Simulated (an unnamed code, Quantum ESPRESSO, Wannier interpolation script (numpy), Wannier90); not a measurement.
# Turning the moments of 2H FeI2 monolayer, part 2 of 2

Aim: see how the Hall vector of 2H FeI2 monolayer follows the direction of the moments.

unnamed code; PBE, plane waves, spinors with spin–orbit coupling; Wannier interpolation.

So far. Step 7 (Berry-phase sums): On the meshes from coarse to fine the spin Hall component z:xy at 100 K reads -0.034, -0.032 and -0.032 (hbar/e) e²/h. The value is small.

## 8. The state with spin–orbit coupling, the unnamed code

Level of this step: PBE plane-wave DFT on spinors with spin-orbit coupling, norm-conserving fully relativistic potentials (unnamed code).

The moments are set along another axis, and the chain is run anew.

Starting order: parallel moments, majority spin along (1.00, 0.00, 0.00).

Input file input.yaml:

```yaml
crystal:
  lattice:
    - [3.8682361861, 0.0, 0.0]
    - [-1.9341180931, 3.349990805, 0.0]
    - [0.0, 0.0, 16.51]
  atoms:
    - { symbol: Fe, position: [0.0, 0.0, 0.5], spin: 4.0, spin_axis: [1.0, 0.0, 0.0] }
    - { symbol: I, position: [0.3333333333, 0.6666666667, 0.607040544] }
    - { symbol: I, position: [0.3333333333, 0.6666666667, 0.392959456] }
kpoints:
  mp_grid: { grid: [6, 6, 1] }
  band_path:
    path:
      - [0.0, 0.0, 0.0]
      - [0.5, 0.0, 0.0]
      - [0.3333333333, 0.3333333333, 0.0]
      - [0.0, 0.0, 0.0]
    npoints: 15
scf:
  occupations: { method: fermi_dirac, width: 0.05 }
  n_extra_bands: 8
  max_iter: 120
hamiltonian:
  xc: pbe
  pseudopotentials: { kind: nc_fr }
magnetization:
  noncollinear: true
  spin_orbit: true
basis:
  ecutwfc: 980.0
output:
  write_bands: true
  eigenvalues: true
checkpoint:
  write: ck
```

Command:

```bash
> dft run input.yaml --threads 4 --pin off --max-ram 10240MiB --backend cpu --events-out ev --progress --plain --runs-dir out
```

Numbers of over 12 decimals in the logs are rounded to 6 here.

The log of the run:

```text
[...]
Crystal: 3 atoms, lattice volume = 213.946 Å³
Basis set: ecut = 980 eV, 14857 PW (Γ)
Bands: 38, of which v1, the nominal top of the filled ones, is band 30 counted from 1 (29 counted from 0)
Symmetry: 2 space group operations + 2 with time reversal
[...]
k-points: 13 of 36 (time reversal used)
[...]
k-point 0: bands = [... 26 lower, -0.6507, -0.4025, -0.4022, -0.1966, 0.8648, 0.8661, 0.9979, 0.9996, ... 4 higher]
  k-point 1: bands = [... 26 lower, -1.2120, -1.0302, -0.5384, -0.2557, 0.5633, 0.6471, 0.8310, 1.1269, ... 4 higher]
  k-point 2: bands = [... 26 lower, -1.5788, -1.1437, -0.7206, -0.4106, 0.4081, 0.4114, 1.0739, 1.3144, ... 4 higher]
  k-point 12: bands = [... 26 lower, -1.7620, -1.3715, -0.8527, -0.2730, 0.2574, 0.5010, 1.0870, 1.3728, ... 4 higher]
[key lines of the parts left out:]
SCF converged after 13 iterations
Magnetization: |M| = 3.9741 μB,  M = (+3.9741, +0.0000, +0.0000) μB
Free energy (F): -4114.740410 eV
Fermi energy:    0.001327 eV
```

Wall time 84 s (4 threads of Arm Neoverse V1, shared host); peak memory 2.5 GiB.

Numbers from this step:

| Property | Result |
| --- | --- |
| Fermi energy | 0.001327 eV |
| gap, the smaller of mesh and path | 0.119 eV |
| magnetization | 3.974 μB |

The run ends ferromagnetic, in the typed pattern.

## 9. Wannier functions

The Wannier step is made anew for this run.

Trial orbitals: Fe 4s, Fe 3d, I 5s and I 5p (28 spinor functions). The windows are counted from the Fermi energy of the run before: outer to 10.0 eV above it, frozen to 2.2 eV.

input.yaml, the sections that differ from step 8:

```yaml
kpoints:
  mp_grid: { grid: [6, 6, 1] }
checkpoint:
  read: ck
  post_process_only: true
output:
  wannier:
    kmesh: [4, 4, 1]
    projections:
      - { species: Fe, l: s, shell: 4 }
      - { species: Fe, l: d, shell: 3 }
      - { species: I, l: s, shell: 5 }
      - { species: I, l: p, shell: 5 }
    seedname: w
    disentanglement:
      window: [-13.95, 10.0]
      frozen_window: [-13.95, 2.21]
      conv_tol: 1.0e-07
      mix: 0.5
    minimise: true
    conv_tol: 1.0e-05
    max_iter: 1500
    write_tb: true
    ahc: { kmesh: [16, 16, 1], sigma_tolerance_s_per_cm: 50.0 }
# crystal, scf, hamiltonian, magnetization, basis: as in step 8
```

The log of the run:

```text
[...]
Crystal: 3 atoms, lattice volume = 213.946 Å³
Basis set: ecut = 980 eV, 14857 PW (Γ)
Bands: 38, of which v1, the nominal top of the filled ones, is band 30 counted from 1 (29 counted from 0)
Symmetry: 2 space group operations + 2 with time reversal
[...]
k-points: 13 of 36 (time reversal used)
Projection manifold: j_resolved (fully-relativistic pseudo-atomic orbitals)
[...]
WARN: <dir> 320 periodic images of 296 elements of H(R) lie 4.88e-4 to 1.95e-3 Å beyond their element's nearest image, near the 9.77e-4 Å window within which an element is shared among its images; whether they share it moves the interpolated H(k) by 6.9e-2 eV (Frobenius norm, root mean square over the Brillouin zone); at the model's own mesh points H(k) does not change
[key lines of the parts left out:]
Magnetization: |M| = 3.9741 μB,  M = (+3.9741, +0.0000, +0.0000) μB
Free energy (F): -4114.740410 eV
Fermi energy:    0.001327 eV
```

The job ended after 3.9 min (4 threads; peak memory 2.2 GiB).

This step gave:

| Quantity | Value |
| --- | --- |
| gauge-invariant spread | 32.17 Å² |
| total spread | 38.46 Å² |
| line searches of the spread | 75 |
| subspace iterations | 40 |
| mean miss of frozen states between mesh points | 0.008648 eV |

The run warns that some states missed the solver's threshold; the test on the path below shows whether that reached the model.

## 10. Sums over the zone

The script again builds its own model from the overlaps and sums it.

Input file berry.in:

```
seed = w
model = projections
fermi_energy = -0.00077
temperature = 100
threads = 4
moments = 3.200 0.000 0.000  0.146 0.000 -0.000  0.146 0.000 0.000
meshes = 48 48 1  104 104 1  156 156 1
reduce_mesh = true
outer_window = -13.95 9.82
frozen_window = -13.95 2.46
subspace_iterations = 15
spread_steps = 150
start = atomic
broadening = 0.05
plane = -0.5 -0.5 -0.0  1 0 0  0 1 0
plane_points = 61
tight_binding_limit = true
bands_file = bands.tsv
path = 0 0 0  0.5 -0 0  0.33333333 0.33333333 0  0 0 0
check_window = 1.56
```

Command:

```bash
> python berry.py berry.in
```

The log of the run:

```text
Wannier interpolation of Berry-phase quantities

 bands 61, functions 28, k-points 16 (4 4 1), neighbours 8
 states in the outer window: 50 to 52; frozen: 26 to 27
 subspace: Omega_I = 32.1076 A^2 after 15 iterations; least singular value of the projections 5.01e-01; spread descent 129 steps; share on the trial orbitals 0.9887
 total spread 38.3063 A^2
   n      centre (A)                     spread (A^2)
   1    0.0000    0.0029    8.2550     3.1444
   2    0.0000    0.0029    8.2550     3.1444
   3    0.0000    0.0006    8.2550     0.7129
   4    0.0000    0.0006    8.2550     0.7129
   5    0.0000   -0.0039    8.2550     0.6640
   6    0.0000   -0.0039    8.2550     0.6640
[...]
sums are averaged over 4 operations of the point group (2 with time reversal)

 bands on the path within 1.56 eV of the Fermi level: miss against the run's own, r.m.s. 15.9 meV, largest 55 meV (706 levels)
 model ready after 2 s

 anomalous Hall conductivity at the Fermi level (S/cm)
   mesh            T = 0: yz          zx          xy    |  T: yz          zx          xy       seconds   points summed
   48   48    1          0.0         0.0         0.0  |         0.0         0.0         0.0       0.9      2304
  104  104    1          0.0         0.0         0.0  |         0.0         0.0         0.0       1.1      2928
  156  156    1          0.0         0.0         0.0  |         0.0         0.0         0.0       2.5      6400
 mesh 48 48 1: spin Hall z:xy x:yz y:zx      -2.2       1.7       2.6; orbital     215.3     -11.4      96.7; Nernst   0.000   0.000   0.000
 mesh 104 104 1: spin Hall z:xy x:yz y:zx      -2.2       1.7       2.6; orbital     215.3     -11.4      96.7; Nernst   0.000   0.000   0.000
 mesh 156 156 1: spin Hall z:xy x:yz y:zx      -2.2       1.7       2.6; orbital     215.3     -11.4      96.7; Nernst   0.000   0.000   0.000
 without the off-diagonal position elements, mesh 104 104 1, at T:         0.0         0.0         0.0
 largest part removed by the averaging on the shifted mesh 48 48 1 (noise of model and mesh): ahc 0, shc 0, ohc 0

 at the Fermi level, T = 100 K: states below 22.000, density of states 0.004 /eV a cell
[...]
plasma energies xx yy zz (eV):    0.019    0.019    0.000
 spin moment of the model (muB):    4.009    0.000    0.000
 orbital moment about the atoms (muB):   0.1266   0.0000   0.0000
 spin Hall conductivity ((hbar/e) S/cm); rows current, columns field
   x         0.0        0.0        0.0
             0.0        0.0        1.7
             0.0       -3.1        0.0
   y         0.0        0.0        2.4
             0.0        0.0        0.0
             2.6        0.0        0.0
   z         0.0       -2.2        0.0
             2.8        0.0        0.0
             0.0        0.0        0.0
 orbital (atom-centred) Hall conductivity ((hbar/e) S/cm); rows current, columns field
   x         0.0        0.0        0.0
             0.0        0.0      -11.4
             0.0      -96.5        0.0
   y         0.0        0.0       12.2
             0.0        0.0        0.0
            96.7        0.0        0.0
   z         0.0      215.3        0.0
          -216.5        0.0        0.0
             0.0        0.0        0.0
[...]
curvature map on 61 x 61 points: largest |Omega| x y z (A^2)        0.7        0.2      140.9

 done after 9 s
```

Run time: 9.2 s. Hardware: 4 threads; peak memory 0.13 GiB.

The model follows the run's bands within 1.56 eV of the Fermi energy to 16 meV r.m.s. and 55 meV at worst, inside the 50 and 400 meV that were set as limits.

The magnetic point group allows no Hall current in the plane, so the Hall and Nernst sums vanish at every filling.

## 11. The runs together

```
                          run  Hall conductance, xy (e²/h)  Nernst conductance, xy (nA/K)  miss along the path near the Fermi energy, r.m.s. (eV)  core-minutes
spin along (0.00, 0.00, 1.00)                        -0.05                         -0.375                                                  0.0152             –
spin along (1.00, 0.00, 0.00)                            0                              0                                                  0.0159            22
```

## 12. Outcome

```
Hall conductance, xy, spin along (0.00, 0.00, 1.00) : -0.05 e²/h
Hall conductance, xy, spin along (1.00, 0.00, 0.00) : 0 e²/h
```

**Reading.** The sheet's Hall conductance is -0.05 e²/h with the spin along the normal and 0 e²/h with it in the plane, where the symmetry of this direction forbids it at every filling. Some of the Wannier steps also ran the program's own minimisation, which isn't used in the sums. The free energy is lowest for spin along (1.00, 0.00, 0.00), by 3.5 meV a cell; on these meshes that difference is a rough guide at best. Only the intrinsic part is computed; wherever there are carriers, scattering adds side-jump and skew parts of either sign. The typed magnetic state was kept; it was not shown to be the lowest, and a real sample may order otherwise. Without a Hubbard U, semilocal functionals describe the d shells of such compounds poorly.

[Logs and program files are shortened in this print: banners, set-up blocks, solver, clock and traceback lines can be left out without a mark of their own.]

[Logs are printed without paths, hosts, clocks, repeated set-up lines and the standing remarks that a program may print on its own settings, such as how far it seeks lower states.]

[Hosts, paths, dates, database ids (printed as entryN), source tags and the programs' standing remarks are cut or masked in the printed files.]

[Where a cell is said to come from a database of computed structures, the database is the Materials Project.]

[Lattice constants of own cells that a recipe calls measured were typed without a cited source.]

[This study's Quantum ESPRESSO runs used version 7.5.]
